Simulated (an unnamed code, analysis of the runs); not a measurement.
# linear Ca chain: one bond drawn out, part 2 of 2

Aim: how does the conductance of a linear Ca chain fall as one bond is opened?

unnamed code; DFT PBE, plane waves, PAW; relaxation of a chain's period (the session's first sound run).

So far, conductance of the junction (G₀): step 4 (the open system, stretch of the bond -0.2 Å) 0.578; step 5 (stretch of the bond 0.3 Å) 0.583; step 6 (stretch of the bond 0.7 Å) 0.525; step 7 (stretch of the bond 1.2 Å) 0.429.

## (8) Transmission, stretch of the bond 1.8 Å

The bond is now opened by 1.8 Å, the other bonds kept.

The cell differs from the one that the last finished run ended in (c 48.561 → 49.161 Å).

The input, input.yaml:

```yaml
crystal:
  lattice:
    - [12.0, 0.0, 0.0]
    - [0.0, 12.0, 0.0]
    - [0.0, 0.0, 49.1606991827]
  atoms:
    - { symbol: Ca, position: [0.5, 0.5, 0.0] }
    - { symbol: Ca, position: [0.5, 0.5, 0.080282116] }
    - { symbol: Ca, position: [0.5, 0.5, 0.160564231] }
    - { symbol: Ca, position: [0.5, 0.5, 0.240846347] }
    - { symbol: Ca, position: [0.5, 0.5, 0.321128462] }
    - { symbol: Ca, position: [0.5, 0.5, 0.401410578] }
    - { symbol: Ca, position: [0.5, 0.5, 0.518307307] }
    - { symbol: Ca, position: [0.5, 0.5, 0.598589422] }
    - { symbol: Ca, position: [0.5, 0.5, 0.678871538] }
    - { symbol: Ca, position: [0.5, 0.5, 0.759153653] }
    - { symbol: Ca, position: [0.5, 0.5, 0.839435769] }
    - { symbol: Ca, position: [0.5, 0.5, 0.919717884] }
kpoints:
  mp_grid: { grid: [1, 1, 3] }
scf:
  occupations: { method: fermi_dirac, width: 0.05 }
hamiltonian:
  xc: pbe
output:
  transmission:
    e_range: [-2, 2]
    de: 0.035
    kmesh: [1, 1]
    reduced_basis: true
    leads: [[11, 0]]
  dos: { projected: true, e_range: [-4, 3] }
  write_potential: true
  write_density: true
  volumetric_format: npy
  elf: true
```

Run with:

```
> dft run input.yaml --threads 8 --pin off --max-ram 16384MiB --backend cpu --events-out ev --progress --plain --runs-dir out
```

The job ended after 9.5 min (8 threads of Arm Neoverse V1, shared host; peak memory 12 GiB).

The conductance is 0.291 G₀, with 1 channel a spin open in the lead; the transmission at the nearest energy alone would give 0.412 G₀, so T(E) varies within the thermal window. The conductance is 0.68 times that of the last run that gave one. The lead's Hamiltonian steps by 1.8 meV, which the program lets pass, though it counts in the error estimate. The largest term of the program's error estimate is 24 %.

## (9) Conductance and thermopower from T(E)

This step: Landauer integrals over the computed T(E), interpolated linearly between its energies (analysis of the runs above).

Conductance and thermopower are moments of T(E) over the thermal window; sliding the window along E stands for a gate that leaves T(E) rigid.

Numbers from this step:

```yaml
conductance_at_300_k_interpolated_from_t_e: 0.2931 G₀
thermopower_at_300_k: 75.66 μV/K
lorenz_number_over_l0: 0.9400
```

T(E) held rigid; rough near sharp steps of T(E). Conductance at 300 K against shift of the leads' level:

| shift of the leads' level (eV) | conductance at 300 K (G₀) |
| --- | --- |
| -1.65 | 0.116 |
| -1.55 | 0.140 |
| -1.45 | 0.165 |
| -1.35 | 0.191 |
| -1.25 | 0.217 |
| -1.15 | 0.243 |
| -1.05 | 0.270 |
| -0.95 | 0.297 |
| -0.85 | 0.325 |
| -0.75 | 0.352 |
| -0.65 | 0.379 |
| -0.55 | 0.407 |
| -0.45 | 0.434 |
| -0.35 | 0.461 |
| -0.25 | 0.486 |
| -0.10 | 0.496 |
| 0.00 | 0.293 |
| 0.10 | 0.294 |
| 0.20 | 0.606 |
| 0.30 | 0.612 |
| 0.40 | 0.553 |
| 0.50 | 0.427 |
| 0.60 | 0.187 |
| 0.70 | 0.124 |
| 0.80 | 0.206 |
| 0.90 | 0.0619 |
| 1.00 | 0.00203 |
| 1.45 | 0.0612 |
| 1.55 | 0.338 |
| 1.65 | 0.493 |

T(E) held rigid; rough near sharp steps of T(E). The thermopower at 300 K by shift of the leads' level:

shift of the leads' level (eV), thermopower at 300 K (μV/K) and a bar from the least value:
```
    -1.65        -15 #########
    -1.55        -13 #########
    -1.45        -11 #########
    -1.35        -10 #########
    -1.25         -9 #########
    -1.15         -8 #########
    -1.05         -7 #########
    -0.95         -7 #########
    -0.85         -6 #########
    -0.75         -6 #########
    -0.65         -5 #########
    -0.55         -5 #########
    -0.45         -5 #########
    -0.35         -4 #########
    -0.25         -3 #########
    -0.10          8 ##########
     0.00         76 #############
     0.10        -91 ######
     0.20        -14 #########
     0.30          4 ##########
     0.40         11 ##########
     0.50         31 ###########
     0.60         86 #############
     0.70        -42 ########
     0.80          8 ##########
     0.90        169 #################
     1.00        471 ##############################
     1.45       -218 
     1.55        -50 #######
     1.65        -16 #########
```

The two levels move by half the bias each and T(E) is held rigid. Table of current from the zero-bias T(E) by bias:

| bias (V) | current from the zero-bias T(E) (μA) |
| --- | --- |
| 0.000 | 0 |
| 0.100 | 2.29 |
| 0.200 | 4.95 |
| 0.300 | 8.46 |
| 0.400 | 12.6 |
| 0.500 | 16.9 |
| 0.600 | 21.2 |
| 0.700 | 25.3 |
| 0.800 | 29.3 |
| 0.900 | 33.0 |
| 1.000 | 36.5 |
| 1.100 | 39.5 |
| 1.200 | 42.1 |
| 1.300 | 44.1 |
| 1.400 | 46.0 |
| 1.500 | 48.0 |
| 1.600 | 50.1 |
| 1.700 | 52.1 |
| 1.800 | 53.7 |
| 1.900 | 55.0 |
| 2.000 | 56.2 |

The thermopower is 75.7 μV/K. The Lorenz ratio is 0.94, where the Wiedemann-Franz law gives 1. Moving the level by up to 0.1 eV either way gives -91 to 76 μV/K.

## (10) Transmission between the leads, stretch of the bond 2.5 Å

This step: DFT PBE, plane waves, PAW; transmission of a junction in a chain (unnamed code).

The bond is now opened by 2.5 Å, the other bonds kept.

The cell differs from the one that the last finished run ended in (c 49.161 → 49.861 Å).

The input, input.yaml:

```yaml
crystal:
  lattice:
    - [12.0, 0.0, 0.0]
    - [0.0, 12.0, 0.0]
    - [0.0, 0.0, 49.8606991827]
  atoms:
    - { symbol: Ca, position: [0.5, 0.5, 0.0] }
    - { symbol: Ca, position: [0.5, 0.5, 0.079155026] }
    - { symbol: Ca, position: [0.5, 0.5, 0.158310052] }
    - { symbol: Ca, position: [0.5, 0.5, 0.237465078] }
    - { symbol: Ca, position: [0.5, 0.5, 0.316620103] }
    - { symbol: Ca, position: [0.5, 0.5, 0.395775129] }
    - { symbol: Ca, position: [0.5, 0.5, 0.525069845] }
    - { symbol: Ca, position: [0.5, 0.5, 0.604224871] }
    - { symbol: Ca, position: [0.5, 0.5, 0.683379897] }
    - { symbol: Ca, position: [0.5, 0.5, 0.762534922] }
    - { symbol: Ca, position: [0.5, 0.5, 0.841689948] }
    - { symbol: Ca, position: [0.5, 0.5, 0.920844974] }
kpoints:
  mp_grid: { grid: [1, 1, 3] }
scf:
  occupations: { method: fermi_dirac, width: 0.05 }
hamiltonian:
  xc: pbe
output:
  transmission:
    e_range: [-2, 2]
    de: 0.035
    kmesh: [1, 1]
    reduced_basis: true
    leads: [[11, 0]]
  dos: { projected: true, e_range: [-4, 3] }
  write_potential: true
  write_density: true
  volumetric_format: npy
```

Wall time 10 min (8 threads); peak memory 14 GiB.

The transmission, one spin by energy, zero at the Fermi level:

energy (eV), transmission, one spin and a bar:
```
    -2.00      0.011 #
    -1.90      0.016 #
    -1.79      0.022 #
    -1.69      0.029 ##
    -1.58      0.037 ##
    -1.48      0.046 ###
    -1.37      0.056 ####
    -1.23      0.071 #####
    -1.12      0.083 #####
    -1.02      0.096 ######
    -0.92      0.110 #######
    -0.81      0.125 ########
    -0.70      0.141 #########
    -0.60      0.159 ##########
    -0.49      0.178 ###########
    -0.39      0.198 #############
    -0.28      0.218 ##############
    -0.18      0.238 ###############
    -0.07      0.248 ################
    -0.01      0.203 #############
     0.07      0.000 
     0.17      0.323 #####################
     0.24      0.357 #######################
     0.28      0.347 ######################
     0.38      0.311 ####################
     0.48      0.242 ################
     0.59      0.096 ######
     0.69      0.019 #
     0.80      0.070 #####
     0.83      0.073 #####
     0.91      0.000 
     1.01      0.000 
     1.11      0.000 
     1.22      0.000 
     1.36      0.000 
     1.47      0.000 
     1.57      0.181 ############
     1.68      0.250 ################
     1.78      0.299 ###################
     1.89      0.335 ######################
     1.99      0.464 ##############################
```

The conductance is 0.147 G₀, with 1 channel a spin open in the lead; the transmission at the nearest energy alone would give 0.203 G₀, so T(E) varies within the thermal window. The conductance is 0.51 times that of the last run that gave one. The lead's Hamiltonian steps by 1.9 meV, which the program lets pass, though it counts in the error estimate. The largest term of the program's error estimate is 31 %.

## (11) Transmission between the leads, stretch of the bond 3.3 Å

The bond is now opened by 3.3 Å, the other bonds kept.

The cell differs from the one that the last finished run ended in (c 49.861 → 50.661 Å).

input.yaml, the sections that differ from step 10:

```yaml
crystal:
  lattice:
    - [12.0, 0.0, 0.0]
    - [0.0, 12.0, 0.0]
    - [0.0, 0.0, 50.6606991827]
  atoms:
    - { symbol: Ca, position: [0.5, 0.5, 0.0] }
    - { symbol: Ca, position: [0.5, 0.5, 0.077905062] }
    - { symbol: Ca, position: [0.5, 0.5, 0.155810125] }
    - { symbol: Ca, position: [0.5, 0.5, 0.233715187] }
    - { symbol: Ca, position: [0.5, 0.5, 0.31162025] }
    - { symbol: Ca, position: [0.5, 0.5, 0.389525312] }
    - { symbol: Ca, position: [0.5, 0.5, 0.532569626] }
    - { symbol: Ca, position: [0.5, 0.5, 0.610474688] }
    - { symbol: Ca, position: [0.5, 0.5, 0.68837975] }
    - { symbol: Ca, position: [0.5, 0.5, 0.766284813] }
    - { symbol: Ca, position: [0.5, 0.5, 0.844189875] }
    - { symbol: Ca, position: [0.5, 0.5, 0.922094938] }
# kpoints, scf, hamiltonian, output: as in step 10
```

Elapsed: 13 min, on 8 threads; peak memory 12 GiB.

The conductance is 0.0524 G₀, with 1 channel a spin open in the lead; the transmission at the nearest energy alone would give 0.0715 G₀, so T(E) varies within the thermal window. The conductance is 0.36 times that of the last run that gave one. The lead's Hamiltonian steps by 1.9 meV, which the program lets pass, though it counts in the error estimate. The largest term of the program's error estimate is 34 %.

## (12) Transmission, stretch of the bond 4.2 Å

The bond is now opened by 4.2 Å, the other bonds kept.

The cell differs from the one that the last finished run ended in (c 50.661 → 51.561 Å).

input.yaml, the sections that differ from step 11:

```yaml
crystal:
  lattice:
    - [12.0, 0.0, 0.0]
    - [0.0, 12.0, 0.0]
    - [0.0, 0.0, 51.5606991827]
  atoms:
    - { symbol: Ca, position: [0.5, 0.5, 0.0] }
    - { symbol: Ca, position: [0.5, 0.5, 0.076545217] }
    - { symbol: Ca, position: [0.5, 0.5, 0.153090435] }
    - { symbol: Ca, position: [0.5, 0.5, 0.229635652] }
    - { symbol: Ca, position: [0.5, 0.5, 0.30618087] }
    - { symbol: Ca, position: [0.5, 0.5, 0.382726087] }
    - { symbol: Ca, position: [0.5, 0.5, 0.540728695] }
    - { symbol: Ca, position: [0.5, 0.5, 0.617273913] }
    - { symbol: Ca, position: [0.5, 0.5, 0.69381913] }
    - { symbol: Ca, position: [0.5, 0.5, 0.770364348] }
    - { symbol: Ca, position: [0.5, 0.5, 0.846909565] }
    - { symbol: Ca, position: [0.5, 0.5, 0.923454783] }
# kpoints, scf, hamiltonian, output: as in step 11
```

Elapsed: 13 min, on 8 threads; peak memory 13 GiB; 44 min of CPU time.

The transmission, one spin by energy, zero at the Fermi level:

| energy (eV) | transmission, one spin |
| --- | --- |
| -2.000 | 3.3e-4 |
| -1.790 | 7.0e-4 |
| -1.615 | 0.00118 |
| -1.405 | 0.00202 |
| -1.195 | 0.00320 |
| -0.985 | 0.00486 |
| -0.810 | 0.00673 |
| -0.600 | 0.00978 |
| -0.390 | 0.0141 |
| -0.215 | 0.0187 |
| -0.075 | 0.0222 |
| -0.005 | 0.0192 |
| 0.205 | 0.0398 |
| 0.240 | 0.0435 |
| 0.415 | 0.0374 |
| 0.590 | 0.0118 |
| 0.800 | 0.00260 |
| 1.010 | 0 |
| 1.185 | 0 |
| 1.395 | 0 |
| 1.605 | 0.0280 |
| 1.815 | 0.0502 |

The conductance is 0.0141 G₀, with 1 channel a spin open in the lead; the transmission at the nearest energy alone would give 0.0192 G₀, so T(E) varies within the thermal window. The conductance is 0.27 times that of the last run that gave one. The lead's Hamiltonian steps by 1.9 meV, which the program lets pass, though it counts in the error estimate. The largest term of the program's error estimate is 35 %.

## (13) Side by side

Times are for 8 threads of Arm Neoverse V1, shared host. The series side by side:

| no. | stretch of the bond (Å) | conductance at 300 K (G₀) | time | memory (GiB) |
| --- | --- | --- | --- | --- |
| 1 | -0.2 | 0.5776 | 9.1 min | 14 |
| 2 | 0.3 | 0.5835 | 8.9 min | 14 |
| 3 | 0.7 | 0.5246 | 9.3 min | 14 |
| 4 | 1.2 | 0.4289 | 10 min | 14 |
| 5 | 1.8 | 0.2907 | 9.5 min | 12 |
| 6 | 2.5 | 0.1472 | 10 min | 14 |
| 7 | 3.3 | 0.05239 | 13 min | 12 |
| 8 | 4.2 | 0.01406 | 13 min | 13 |

The runs together. Table of transmission by energy, zero at the Fermi level:

| energy (eV) | -0.2 | 0.3 | 1.2 | 1.8 | 3.3 | 4.2 |
| --- | --- | --- | --- | --- | --- | --- |
| -2.0000 | 0.970 | 0.872 | 0.162 | 0.0465 | 0.00221 | 3.3e-4 |
| -1.7550 | 0.981 | 0.928 | 0.279 | 0.0918 | 0.00494 | 7.8e-4 |
| -1.5100 | 0.986 | 0.953 | 0.395 | 0.149 | 0.00929 | 0.00156 |
| -1.2650 | 0.989 | 0.967 | 0.493 | 0.213 | 0.0155 | 0.00276 |
| -0.9850 | 0.992 | 0.976 | 0.585 | 0.288 | 0.0252 | 0.00486 |
| -0.7400 | 0.993 | 0.981 | 0.651 | 0.355 | 0.0368 | 0.00763 |
| -0.4950 | 0.994 | 0.985 | 0.708 | 0.422 | 0.0523 | 0.0118 |
| -0.2500 | 0.994 | 0.987 | 0.753 | 0.487 | 0.0726 | 0.0177 |
| -0.1100 | 0.991 | 0.986 | 0.765 | 0.510 | 0.0839 | 0.0216 |
| -0.0050 | 0.930 | 0.952 | 0.639 | 0.412 | 0.0715 | 0.0192 |
| 0.2050 | 2.54 | 2.06 | 0.881 | 0.645 | 0.136 | 0.0398 |
| 0.2400 | 2.02 | 2.49 | 0.900 | 0.638 | 0.143 | 0.0435 |
| 0.4850 | 2.60 | 2.17 | 0.754 | 0.467 | 0.0964 | 0.0309 |
| 0.5550 | 3.63 | 3.19 | 0.660 | 0.332 | 0.0612 | 0.0196 |
| 0.7650 | 1.82 | 1.81 | 0.681 | 0.218 | 0.00934 | 0.00162 |
| 1.0100 | 0 | 0 | 0 | 0 | 0 | 0 |
| 1.2550 | 0 | 0 | 0 | 0 | 0 | 0 |
| 1.4650 | 0.531 | 1.12 | 0 | 0 | 0 | 0 |
| 1.5000 | 0.385 | 1.51 | 0.505 | 0.226 | 0.0247 | 0.00714 |
| 1.7450 | 1.76 | 1.85 | 0.993 | 0.577 | 0.119 | 0.0430 |

## (14) Fit

This step: exponential fit of the tunnelling conductance (analysis of the runs above).

A straight line through the logarithm tests for exponential decay.

Conductance of the junction against stretch of one bond:

| stretch of one bond (Å) | conductance of the junction (G₀) |
| --- | --- |
| 1.800 | 0.291 |
| 2.500 | 0.147 |
| 3.300 | 0.0524 |
| 4.200 | 0.0141 |

Least-squares line through the logarithm of the conductance of the junction (ln values against stretch of one bond). The fit:

| slope | intercept | r.m.s. residual | points |
| --- | --- | --- | --- |
| -1.271 | 1.158 | 0.09561 | 4 |

By hand, from the two widest gaps: β = ln(0.0524 / 0.0141) / 0.9 Å = 1.46 per Å. With G ∝ exp(−2κd), κ = 0.731 Å⁻¹, and a flat barrier of ħ²κ²/2m = 3.81 eV·Å² × κ² = 2.03 eV would give it.

## (15) A varied input

This step: DFT PBE, plane waves, PAW; transmission of a junction in a chain; changed: output.transmission.leads = null, output.transmission.reduced_basis = false (unnamed code).

The atoms of the transmission run (1.2 Å) are kept and the input is varied, to see whether the result depends on it.

The input, input.yaml:

```yaml
crystal:
  lattice:
    - [12.0, 0.0, 0.0]
    - [0.0, 12.0, 0.0]
    - [0.0, 0.0, 48.5606991827]
  atoms:
    - { symbol: Ca, position: [0.5, 0.5, 0.0] }
    - { symbol: Ca, position: [0.5, 0.5, 0.081274055] }
    - { symbol: Ca, position: [0.5, 0.5, 0.16254811] }
    - { symbol: Ca, position: [0.5, 0.5, 0.243822165] }
    - { symbol: Ca, position: [0.5, 0.5, 0.32509622] }
    - { symbol: Ca, position: [0.5, 0.5, 0.406370275] }
    - { symbol: Ca, position: [0.5, 0.5, 0.512355671] }
    - { symbol: Ca, position: [0.5, 0.5, 0.593629725] }
    - { symbol: Ca, position: [0.5, 0.5, 0.67490378] }
    - { symbol: Ca, position: [0.5, 0.5, 0.756177835] }
    - { symbol: Ca, position: [0.5, 0.5, 0.83745189] }
    - { symbol: Ca, position: [0.5, 0.5, 0.918725945] }
kpoints:
  mp_grid: { grid: [1, 1, 3] }
scf:
  occupations: { method: fermi_dirac, width: 0.05 }
hamiltonian:
  xc: pbe
output:
  transmission: { e_range: [-2, 2], de: 0.035, kmesh: [1, 1], reduced_basis: false }
  dos: { projected: true, e_range: [-4, 3] }
  write_potential: true
  write_density: true
  volumetric_format: npy
```

Wall time 31 min (8 threads); peak memory 12 GiB.

The run was cut off at the time limit after its SCF cycle had converged; no result of it is taken.

## (16) What came out

- conductance, bond stretched by -0.2 Å: 0.578 G₀
- conductance, bond stretched by 0.3 Å: 0.583 G₀
- conductance, bond stretched by 0.7 Å: 0.525 G₀
- conductance, bond stretched by 1.2 Å: 0.429 G₀
- conductance, bond stretched by 1.8 Å: 0.291 G₀
- conductance, bond stretched by 2.5 Å: 0.147 G₀
- conductance, bond stretched by 3.3 Å: 0.0524 G₀
- conductance, bond stretched by 4.2 Å: 0.0141 G₀
- mean slope of −ln G over the 4 widest gaps: 1.27 per Å, one decade in 1.81 Å

**Reading.** The conductance falls from 0.578 G₀ to 0.0141 G₀ as the bond goes from -0.2 to 4.2 Å of stretch. If the last points tunnel through a flat barrier, the slope of 1.27 per Å, fitted over the 4 widest gaps, answers to an apparent barrier of 1.5 eV; this is no work function, since the chain's confinement and orbital character enter. The other bonds were kept at the relaxed length, so the jump to contact of a real chain is absent. Transport is coherent and elastic here: the atoms are frozen, so scattering by vibrations plays no part. In 4 junction runs the lead taken from the cell conducts 0.727 G₀ to 0.797 G₀ against 0.647 G₀ for the perfect chain's own run, a sign of another magnetic state or a shifted level there. One term of the program's error estimate for a conductance, of a junction or of the perfect wire, reaches 35 % in this session. Conductances of a perfect chain off the multiples of half a G0 come from band edges within the thermal window; the square box also splits pairs of bands that an isolated chain keeps degenerate, which moves such edges. The lead's cell of one atom keeps the chain straight and evenly spaced; a zigzag or dimerised form may lie lower.

[Logs are printed without paths, hosts, clocks, repeated set-up lines and the standing remarks that a program may print on its own settings, such as how far it seeks lower states.]

[Hosts, paths, dates, database ids (printed as entryN), source tags and the programs' standing remarks are cut or masked in the printed files.]
